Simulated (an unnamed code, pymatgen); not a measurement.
## CdPb2, a series: Zn in place of Cd

```cif
data_sample
_cell_length_a 8.82968
_cell_length_b 5.92849
_cell_length_c 3.43590
_cell_angle_alpha 90.0000
_cell_angle_beta 96.9089
_cell_angle_gamma 90.0000
_space_group_name_H-M_alt 'C2/m'
_space_group_IT_number 12
loop_
_space_group_symop_operation_xyz
  'x,y,z'
  '-x,-y,-z'
  '-x,y,-z'
  'x,-y,z'
  'x+1/2,y+1/2,z'
  '-x+1/2,-y+1/2,-z'
  '-x+1/2,y+1/2,-z'
  'x+1/2,-y+1/2,z'
loop_
_atom_site_label
_atom_site_type_symbol
_atom_site_fract_x
_atom_site_fract_y
_atom_site_fract_z
_atom_site_occupancy
  Pb1 Pb 0.67763 0.000000 0.29833 1
  Cd1 Cd 0.000000 0.000000 0.000000 1
```

A made-up structure: cell and coordinates come from a PBE relaxation of a made-up starting structure.

Simulated with pymatgen: kinematic powder X-ray diffraction, neutral independent atoms without anomalous dispersion, Lorentz-polarisation factor of an unpolarised beam without monochromator; no thermal factor.

Radiation: Cu Kα1 X-rays, λ = 1.54056 Å; lines of intensity 2 or more. Sites are counted in the order of the table. The series: Zn in place of Cd, at the fixed cell. At x = 0.4 the mixed sites hold 0.6 Cd, 0.4 Zn (multiplicity 2), and the other members scale with x.

The cell is held, so positions stay and only intensities move (strongest line of each pattern = 100).

```csv
2θ (°),hkl,x = 0,0.05,0.4
18.05,110,6.0,6.5,10.6
20.25,200,10.8,11.2,14.8
30.12,020,64.1,64.1,64.1
30.87,1 1 -1,14.4,14.9,18.5
31.20,2 0 -1,52.9,52.9,52.7
32.94,111,100.0,100.0,100.0
34.18,310,89.3,89.3,89.3
35.20,201,2.2,2.3,3.1
36.57,220,5.3,5.5,7.2
43.92,2 2 -1,42.0,41.9,41.9
46.44,4 0 -1,4.1,4.2,5.0
46.99,221,2.1,2.1,2.9
52.22,401,14.0,14.0,14.0
53.70,002,2.4,2.5,3.0
53.97,1 3 -1,3.3,3.4,4.2
54.54,510,3.7,3.8,4.7
```

Among lines that reach an intensity of 2 and stay in both lists, at x = 0.4 110 rises most in proportion (6.0 to 10.6). Each list is scaled to its own strongest line, so a change of that line moves all others; ratios of lines are what counts.

The contrast between Cd and Zn is 18 electrons for X-rays and 0.81 fm for neutrons (4.87 and 5.68 fm).

**Question.** A further sample has I(110) = 8.07 and I(2 0 -1) = 52.83. What is x?

The ratio I(110)/I(2 0 -1) runs 0.113 at 0, 0.122 at 0.05, 0.201 at 0.4. The sample's 0.153 interpolates to 0.208 on a logarithmic scale of the ratio; the value used was 0.2.

Wall times in the study that this comes from, which may hold more runs than are used here (CdPb2), all on 4 threads of Arm Neoverse V1, shared host:

| program | run | level | atoms | k-mesh | cutoff | runs | wall time |
| --- | --- | --- | --- | --- | --- | --- | --- |
| pymatgen | X-ray powder pattern | – | – | – | – | 4 | 1.7 to 1.8 s each |
| unnamed code | cell relaxation | PBE | 3 | 6×6×6 | 420 eV | 1 | 49 s |

[Logs are printed without paths, hosts, clocks, repeated set-up lines and the standing remarks that a program may print on its own settings, such as how far it seeks lower states.]

[A formula made up here can match a known compound.]
